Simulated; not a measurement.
## One crystal, many levels of theory: SiSO (1T monolayer (Janus))

Wanted: a ladder of band gaps for SiSO (1T monolayer (Janus)), cheapest first.

Method: density functionals, hybrids and G0W0, plane waves, PAW.

## 1. Starting point

The cell holds 3 atoms: 1 Si, 1 O and 1 S. Cell: a = 2.982 Å, b = 2.982 Å, c = 27.700 Å, α = 90.0°, β = 90.0°, γ = 120.0°. Vacuum lies along c.

The structure was relaxed with PBEsol. The runs that relaxed it are not among those shown. The Coulomb interaction is cut off across the vacuum.

## 2. PBEsol on the 9×9×1 mesh

Levels along a band path, at the cheap level, show where the edges lie and whether the meshes to come will hold them.

This step: DFT, PBEsol, plane waves, PAW; PAW set soft_1.

input.yaml

```yaml
crystal:
  lattice:
    - [2.9816107688, 0.0, 0.0]
    - [-1.4908053844, 2.58215067, 0.0]
    - [0.0, 0.0, 27.7]
  atoms:
    - { symbol: Si, position: [0.0, 0.0, 0.509127614] }
    - { symbol: O, position: [0.3333333333, 0.6666666667, 0.540403649] }
    - { symbol: S, position: [0.6666666667, 0.3333333333, 0.459596351] }
  periodic: [true, true, false]
kpoints:
  mp_grid: { grid: [9, 9, 1] }
  band_path:
    path:
      - [0, 0, 0]
      - [0.5, 0, 0]
      - [0.3333333333333, 0.3333333333333, 0]
      - [0, 0, 0]
    npoints: 10
hamiltonian:
  xc: pbesol
  pseudopotentials: { kind: paw, paw: { folder: soft_1 }, xc_functional: pbe }
scf:
  occupations: { method: fermi_dirac, width: 0.02 }
  n_extra_bands: 5
output:
  eigenvalues: true
  forces: true
  stress: true
  write_density: true
  write_potential: true
  elf: true
  volumetric_format: npy
```

On the command line:

```
$ dft run input.yaml --threads 4 --pin off --max-ram 17510MiB --backend cpu --events-out ev --progress --plain --runs-dir out
```

Numbers of over 12 decimals in the logs are rounded to 6 here.

The log of the run:

```text
scf.n_extra_bands = 5 over 8 filled bands (N_el = 16.0): the run solves 13 bands
Engine: dft, aarch64-unknown-linux-gnu
Pseudopotentials: kind: paw
Pseudopotential: Si, paw, valence charge 4, recommended cutoff 420 eV (normal), soft_1/Si.paw
Pseudopotential: O, paw, valence charge 6, recommended cutoff 420 eV (normal), soft_1/O.paw
Pseudopotential: S, paw, valence charge 6, recommended cutoff 420 eV (normal), soft_1/S.paw
Functional definition: PBEsol
  exchange = pbesol_x
  correlation = pbesol_c
Crystal: 3 atoms, lattice volume = 213.261 Å³
Basis set: ecut = 420 eV, 4077 PW (Γ), exchange–correlation on 40×40×384 points (8 copies of the dense FFT grid, shifted against one another)
Bands: 13, of which v1, the nominal top of the filled ones, is band 8 counted from 1 (7 counted from 0)
Symmetry: 6 space group operations
Space group: P3m1 (ITA 156), of the structure as read, at distance tolerance 6.0e-5 Å
k-points: 12 of 81 (time reversal used)
Non-local potential: Si, projectors of the file, l = 0: 2, l = 1: 2, l = 2: 1
Non-local potential: O, projectors of the file, l = 0: 2, l = 1: 2, l = 2: 1
Non-local potential: S, projectors of the file, l = 0: 2, l = 1: 2, l = 2: 1
PAW form: soft (Blöchl's): semilocal exchange-correlation on the pseudo side does not see the compensation charge
PAW frozen core: Si, regenerated for the run's functional, and the local potential with it (the file was generated under x = pbe(κ = 0.804, μ = 0.219515), c = pbe(β = 0.066725))
PAW frozen core: O, regenerated for the run's functional, and the local potential with it (the file was generated under x = pbe(κ = 0.804, μ = 0.219515), c = pbe(β = 0.066725))
PAW frozen core: S, regenerated for the run's functional, and the local potential with it (the file was generated under x = pbe(κ = 0.804, μ = 0.219515), c = pbe(β = 0.066725))
PAW one-centre angular grid: Si, 110 points (default); XC on 64 Gauss nodes
PAW one-centre angular grid: O, 110 points (default); XC on 64 Gauss nodes
PAW one-centre angular grid: S, 110 points (default); XC on 64 Gauss nodes
Initial density: superposition of atomic densities (neutral atoms: chi_scale 0, normalization atom)
Initial wavefunctions: pseudopotential atomic-orbital guess
Functional: x = pbesol(κ = 0.804, μ = 0.123457), c = pbesol(β = 0.046)
SCF iter   1: F=—  HF=-2069.653359 eV  |F-HF|=—  |Δ(HF+E_count)|=         —  Δρ=4.44e-2  dr2=4.36e0  ethr=3.10e-3  ⟨swp⟩=17.0  Hψ=2257  notcnv=0
preconditioner: auto → none  [insulator: Δε(μ)=2.019 eV  Ē_g=12.838 eV  σ=0.020 eV  W_gap=1.00  n_scr=14 (ndim 8)  ℏωp=9.5 eV  f_vac=0.772  D(μ)=0.00/eV (n_scr^D=0)  ε∞_Penn≈1.5]
SCF iter   2: F=—  HF=-2069.181576 eV  |F-HF|=—  |Δ(HF+E_count)|=   4.72e-1  Δρ=3.82e-2  dr2=4.92e0  ethr=3.10e-3  ⟨swp⟩=5.7  Hψ=638  notcnv=0  defer=12
SCF iter   3: F=—  HF=-2068.677110 eV  |F-HF|=—  |Δ(HF+E_count)|=   5.04e-1  Δρ=1.43e-2  dr2=1.77e0  ethr=3.10e-3  ⟨swp⟩=5.8  Hψ=574  notcnv=0  defer=12
SCF iter   4: F=—  HF=-2068.435534 eV  |F-HF|=—  |Δ(HF+E_count)|=   2.42e-1  Δρ=7.42e-3  dr2=1.35e-1  ethr=3.10e-3  ⟨swp⟩=3.8  Hψ=346  notcnv=0  defer=9
SCF iter   5: F=—  HF=-2068.417500 eV  |F-HF|=—  |Δ(HF+E_count)|=   1.80e-2  Δρ=2.48e-3  dr2=5.96e-3  ethr=8.43e-4  ⟨swp⟩=4.0  Hψ=368  notcnv=0  defer=11
SCF iter   6: F=—  HF=-2068.417380 eV  |F-HF|=—  |Δ(HF+E_count)|=   1.20e-4  Δρ=5.84e-4  dr2=3.48e-4  ethr=3.72e-5  ⟨swp⟩=3.3  Hψ=388  notcnv=0  defer=11
SCF iter   7: F=—  HF=-2068.417437 eV  |F-HF|=—  |Δ(HF+E_count)|=   5.65e-5  Δρ=1.09e-4  dr2=1.20e-5  ethr=2.18e-6  ⟨swp⟩=3.0  Hψ=307  notcnv=0  defer=11
SCF iter   8: F=—  HF=-2068.417493 eV  |F-HF|=—  |Δ(HF+E_count)|=   5.67e-5  Δρ=1.50e-5  dr2=2.29e-7  ethr=7.52e-8  ⟨swp⟩=3.2  Hψ=316  notcnv=0  defer=11
SCF iter   9: F=-2068.417494 eV  HF=-2068.417494 eV  |F-HF|=6.58e-9  |Δ(HF+E_count)|=   1.81e-7  Δρ=3.47e-6  dr2=1.11e-8  ethr=6.25e-10  ⟨swp⟩=27.4  Hψ=2097  notcnv=0
SCF 1 converged in 9 iterations: F = -2068.417494 eV  dr2 = 1.11e-8
[...]
NSCF: frozen V_eff on 31 k-points
WARN: The output density's exchange-correlation potential varies sharply where the density is thin. Do not read a vacuum level from v_tot or v_xc, or from such a field of the output density. On a cell that repeats whose density bears no net charge and no dipole along the vacuum's axis use v_es (v_loc + v_h of the components); under efield.dipole_correction with no amplitude use v_es + v_field, which holds any externa [...]
SCF converged after 9 iterations
Free energy (F): -2068.417494 eV
Harris-Foulkes:  -2068.417494 eV  (|F-HF|=6.58e-9)
Internal energy: -2068.417494 eV  (E = F + TS)
E sigma→0 (E₀):  -2068.417494 eV
Fermi energy:    -4.785922 eV
--- Per-component energies (eV) ---
  E_band       = -215.163416
  E_kinetic    = 322.815004
  E_local      = -17492.470099  (includes V_loc(G=0)·N_el)
  E_nonlocal   = 107.317594
  E_hartree    = 8562.960790
  E_xc         = -217.153661
  E_vxc        = -224.579949  (∫ρ·V_xc dr)
  E_paw        = -1246.583706  (= ΣΔE_a)
  E_vpaw       = -54.166319  (= ΣTr[D̂ρ^β])
  E_aug_tail   = 0.000802  (compensation charges beyond the density's cutoff)
  E_ewald      = 7894.566984
  E_core_change = 0.128798  (= ΣΔE_core)
  E_smearing   = -0.000000  (= −TS)
  E_closure    = -0.000000  (closes the sum)
  Σ components = -2068.417494   (vs F -2068.417494, Δ=0.00e0)
--- Forces (eV/Å), atoms counted from 1 ---
  atom   1  Si     0.00000000    -0.00000000    -0.00043223
  atom   2  O      0.00000000     0.00000000     0.00009136
  atom   3  S      0.00000000    -0.00000000     0.00027295
  max |Σ_I F_I| component: 6.79e-5 eV/Å
--- 2D stress c σ (N/m, compression-positive) ---
        0.004395       0.000000       0.000000
        0.000000       0.004395       0.000000
        0.000000       0.000000       0.000000
  P = ½ c Tr σ = 0.0044 N/m
--- Band table (eV; the first three rows and the last of 12) ---
  k-point 0: bands = [... 4 lower, -10.1612, -8.4532, -5.3861, -5.3861, -4.1996, -0.5494 (-0.5549°), -0.0189, 0.4363, ... 1 higher]
  k-point 1: bands = [... 4 lower, -10.3199, -8.2665, -6.6796, -5.6530, -3.5941, -0.3507 (-0.3539°), 0.0023 (0.0001°), 0.3354, ... 1 higher]
  k-point 2: bands = [... 4 lower, -10.6899, -8.9220, -8.0048, -6.2149, -2.6246, -0.9863 (-0.9863°), 0.2166 (0.2160°), 1.0501, ... 1 higher]
  k-point 11: bands = [... 4 lower, -12.1940, -11.5200, -8.4983, -7.7120, -2.0045, 0.0858, 1.5504, 2.3872, ... 1 higher]
  ° read free of the cell's end (the report's vacuum.weakly_bound_levels)
```

Run time: 3.8 s. Hardware: 4 threads of Arm Neoverse V1, shared host; peak memory 0.42 GiB; 13 s of CPU time.

Numbers from this step:

* filled bands: 8
* gap: 1.186 eV
* valence top at: Γ
* conduction bottom at: Γ
* least direct gap: 1.186 eV
* cell height: 27.70 Å
* thickness between outer atoms: 2.238 Å
* ionisation potential (top face): 5.589 eV
* electron affinity (top face): 4.402 eV

The gap is direct, at Γ.

## 3. PBEsol+SOC on the 9×9×1 mesh

Spin-orbit coupling can split or shift the edges; a non-collinear run measures by how much.

This step: DFT, PBEsol with spin-orbit coupling, plane waves, PAW; PAW set soft_1.

input.yaml, the sections that differ from step 2:

```yaml
hamiltonian:
  xc: pbesol
  pseudopotentials: { kind: paw_fr, paw: { folder: soft_1 }, xc_functional: pbe }
scf:
  occupations: { method: fermi_dirac, width: 0.02 }
  n_extra_bands: 10
magnetization:
  noncollinear: true
  spin_orbit: true
output:
  eigenvalues: true
  forces: true
  stress: true
# crystal, kpoints: as in step 2
```

The log of the run:

```text
[...]
non-collinear run that drives no moment, with spin-orbit: no starting moment large enough to seed its density (crystal.atoms[].spin), no starting occupations that ask for one, no magnetisation constraint and no magnetic field, so the semilocal B_xc is pinned to zero
Crystal: 3 atoms, lattice volume = 213.261 Å³
Basis set: ecut = 420 eV, 4077 PW (Γ), exchange–correlation on 40×40×384 points (8 copies of the dense FFT grid, shifted against one another)
Bands: 26, of which v1, the nominal top of the filled ones, is band 16 counted from 1 (15 counted from 0)
Symmetry: 6 space group operations + 6 with time reversal
[...]
k-points: 12 of 81 (time reversal used)
Projection manifold: j_resolved (fully-relativistic pseudo-atomic orbitals)
[...]
atom   2  O      0.00000000     0.00000000     0.00002741
  atom   3  S      0.00000000    -0.00000000    -0.00005186
  max |Σ_I F_I| component: 7.48e-5 eV/Å
--- 2D stress c σ (N/m, compression-positive) ---
        0.004769      -0.000000       0.000000
        0.000000       0.004769       0.000000
        0.000000       0.000000       0.000000
  P = ½ c Tr σ = 0.0048 N/m
--- Band table (eV; the first three rows and the last of 12) ---
  k-point 0: bands = [... 12 lower, -5.4215, -5.4215, -5.3511, -5.3511, -4.1993, -4.1993, -0.5495 (-0.5550°), -0.5495 (-0.5550°), ... 6 higher]
  k-point 1: bands = [... 12 lower, -6.6825, -6.6783, -5.6525, -5.6522, -3.5966, -3.5913, -0.3523 (-0.3555°), -0.3495 (-0.3528°), ... 6 higher]
  k-point 2: bands = [... 12 lower, -8.0072, -8.0024, -6.2148, -6.2146, -2.6285, -2.6207, -0.9933 (-0.9933°), -0.9795 (-0.9795°), ... 6 higher]
  k-point 11: bands = [... 12 lower, -8.5083, -8.4884, -7.7137, -7.7102, -2.0085, -2.0007, 0.0797, 0.0916, ... 6 higher]
  ° read free of the cell's end (the report's vacuum.weakly_bound_levels)
[key lines of the parts left out:]
SCF converged after 9 iterations
Magnetization: |M| = 0.0000 μB,  M = (+0.0000, +0.0000, +0.0000) μB
Free energy (F): -2068.426560 eV
Fermi energy:    -4.774935 eV
```

It took 15 s on 4 threads; peak memory 0.79 GiB; 57 s of CPU time.

This step gave:

- filled bands: 16
- gap: 1.152 eV
- valence top at: Γ
- conduction bottom at: Γ
- least direct gap: 1.152 eV
- cell height: 27.70 Å
- thickness between outer atoms: 2.238 Å
- ionisation potential (top face): 5.554 eV
- electron affinity (top face): 4.402 eV

The gap stands −0.03 eV against PBEsol.

## 4. r2SCAN on the 9×9×1 mesh

The meta-GGA depends on the orbitals through the kinetic-energy density, which usually opens the gap somewhat.

This step: DFT, r2SCAN, plane waves, PAW; PAW set soft_1.

input.yaml, the sections that differ from step 3:

```yaml
kpoints:
  mp_grid: { grid: [9, 9, 1] }
  band_path:
    path: [[0.0, 0.0, 0.0], [0.5, 0.0, 0.0], [0.3333333333, 0.3333333333, 0.0]]
    npoints: 1
hamiltonian:
  xc: r2scan
  pseudopotentials: { kind: paw, paw: { folder: soft_1 } }
scf:
  occupations: { method: fixed }
  n_extra_bands: 5
# crystal, output: as in step 3
# magnetization: removed
```

The log of the run:

```text
[...]
Crystal: 3 atoms, lattice volume = 213.261 Å³
Basis set: ecut = 500 eV, 5513 PW (Γ), exchange–correlation on 96×96×864 points (64 copies of the dense FFT grid, shifted against one another)
Bands: 13, of which v1, the nominal top of the filled ones, is band 8 counted from 1 (7 counted from 0)
Symmetry: 6 space group operations
[...]
k-points: 12 of 81 (time reversal used)
[...]
k-point 1: bands = [... 4 lower, -10.7225, -8.6091, -6.8814, -5.8557, -3.2081, 0.0173 (-0.0029°), 0.3615, 0.5793, ... 1 higher]
  k-point 2: bands = [... 4 lower, -11.0950, -9.1991, -8.3438, -6.4440, -2.2145, -0.5948 (-0.5948°), 0.6467 (0.6429°), 1.2940, ... 1 higher]
  k-point 11: bands = [... 4 lower, -12.5705, -11.9077, -8.8457, -8.0149, -1.6548, 0.4619, 2.1940, 2.9885, ... 1 higher]
  ° read free of the cell's end (the report's vacuum.weakly_bound_levels)
[key lines of the parts left out:]
SCF converged after 10 iterations
Free energy (F): -2114.486014 eV
Fermi energy:    -5.576621 eV
P = ½ c Tr σ = 0.3184 N/m
```

Wall time 5.6 s (4 threads); peak memory 0.86 GiB.

This step gave:

```yaml
gap: 1.756 eV
valence_top_at: Γ
conduction_bottom_at: Γ
least_direct_gap: 1.756 eV
ionisation_potential_top_face: 5.749 eV
electron_affinity_top_face: 3.993 eV
```

The gap stands +0.57 eV against PBEsol.

## 5. HSE06 on the 6×6×1 mesh

HSE06 mixes in a quarter of exact exchange at short range. Exchange couples all pairs of k points, which makes a full band path dear, so levels are read on the mesh and at chosen points.

This step: DFT, HSE06, plane waves, PAW; PAW set soft_1.

input.yaml, as its differences from that of step 4:

```diff
@@ -11,3 +11,3 @@
 kpoints:
-  mp_grid: { grid: [9, 9, 1] }
+  mp_grid: { grid: [6, 6, 1] }
   band_path:
@@ -16,3 +16,3 @@
 hamiltonian:
-  xc: r2scan
+  xc: hse06
   pseudopotentials: { kind: paw, paw: { folder: soft_1 } }
@@ -21,5 +21,4 @@
   n_extra_bands: 5
+  convergence: { dr2_threshold: 1.0e-10 }
 output:
   eigenvalues: true
-  forces: true
-  stress: true
```

The log of the run:

```text
[...]
davidson cushion auto → on  (no smearing: the cushion is to keep the highest requested band from converging to the state above it; pin scf.eigensolver.cushion to override)
Crystal: 3 atoms, lattice volume = 213.261 Å³
Basis set: ecut = 420 eV, 4077 PW (Γ)
Bands: 13, of which v1, the nominal top of the filled ones, is band 8 counted from 1 (7 counted from 0)
Symmetry: 6 space group operations
[...]
k-points: 7 of 36 (time reversal used)
[...]
k-point 0: bands = [... 4 lower, -11.2671, -9.4994, -5.9666, -5.9666, -3.6682, -0.4785, 0.0469, 0.4268, ... 1 higher]
  k-point 1: bands = [... 4 lower, -11.6179, -9.1877, -8.5061, -6.5425, -2.4314, -0.0989, 0.2067, 0.7207, ... 1 higher]
  k-point 2: bands = [... 4 lower, -12.2334, -11.1216, -8.9092, -7.4285, -2.6196, 0.1251, 0.7598, 2.2316, ... 1 higher]
  k-point 6: bands = [... 4 lower, -13.4761, -12.6561, -9.5843, -8.5071, -1.3576, 0.7544, 2.5270, 3.2684, ... 1 higher]
  the weakly bound empty levels are not read free of the cell's end (exact_exchange)
[key lines of the parts left out:]
Free energy (F): -2107.001688 eV
Fermi energy:    -5.966599 eV
```

It took 35 s on 4 threads; peak memory 1.1 GiB; 2.2 min of CPU time.

This step gave:

```yaml
gap: 2.298 eV
valence_top_at: Γ
conduction_bottom_at: Γ
least_direct_gap: 2.298 eV
ionisation_potential_top_face: 6.177 eV
electron_affinity_top_face: 3.879 eV
```

The gap stands +1.11 eV against PBEsol.

## 6. PBE0 on the 6×6×1 mesh

PBE0 keeps its quarter of exact exchange at all distances, which suits crystals with ε∞ near 4 best.

This step: DFT, PBE0, plane waves, PAW; PAW set soft_1.

input.yaml, as its differences from that of step 5:

```diff
@@ -16,3 +16,3 @@
 hamiltonian:
-  xc: hse06
+  xc: pbe0
   pseudopotentials: { kind: paw, paw: { folder: soft_1 } }
@@ -21,3 +21,2 @@
   n_extra_bands: 5
-  convergence: { dr2_threshold: 1.0e-10 }
 output:
```

The log of the run:

```text
[...]
Crystal: 3 atoms, lattice volume = 213.261 Å³
Basis set: ecut = 420 eV, 4077 PW (Γ)
Bands: 13, of which v1, the nominal top of the filled ones, is band 8 counted from 1 (7 counted from 0)
Symmetry: 6 space group operations
[...]
k-points: 7 of 36 (time reversal used)
[...]
k-point 0: bands = [... 4 lower, -11.6596, -9.9055, -6.3421, -6.3421, -3.3114, -0.2964, 0.1995, 0.5307, ... 1 higher]
  k-point 1: bands = [... 4 lower, -12.0142, -9.5905, -8.9045, -6.9202, -2.0627, 0.1753, 0.4832, 0.8649, ... 1 higher]
  k-point 2: bands = [... 4 lower, -12.6337, -11.5356, -9.3092, -7.8120, -2.2571, 0.4897, 1.1150, 2.4086, ... 1 higher]
  k-point 6: bands = [... 4 lower, -13.9029, -13.0748, -9.9897, -8.9006, -0.9806, 1.1273, 2.9172, 3.6519, ... 1 higher]
  the weakly bound empty levels are not read free of the cell's end (exact_exchange)
[key lines of the parts left out:]
Free energy (F): -2107.460639 eV
Fermi energy:    -6.342112 eV
```

It took 38 s on 4 threads; peak memory 1.1 GiB.

This step gave:

- gap: 3.031 eV
- valence top at: Γ
- conduction bottom at: Γ
- least direct gap: 3.031 eV
- ionisation potential (top face): 6.557 eV
- electron affinity (top face): 3.527 eV

The gap stands +1.84 eV against PBEsol.

(Part 1 of 2 ends here.)

[Paths, hosts, dates, memory and timing lines, banners, echoed tables and standing remarks are left out of the program output.]

[Logs are printed without paths, hosts, clocks, repeated set-up lines and the standing remarks that a program may print on its own settings, such as how far it seeks lower states.]

[Runs of the session that timed out or met a known fault of the program may be left out.]

[Cells called generated may have been cut or substituted from an entry of the Crystallography Open Database or the Materials Project.]

[Hosts, paths, dates, database ids (printed as entryN), source tags and the programs' standing remarks are cut or masked in the printed files.]
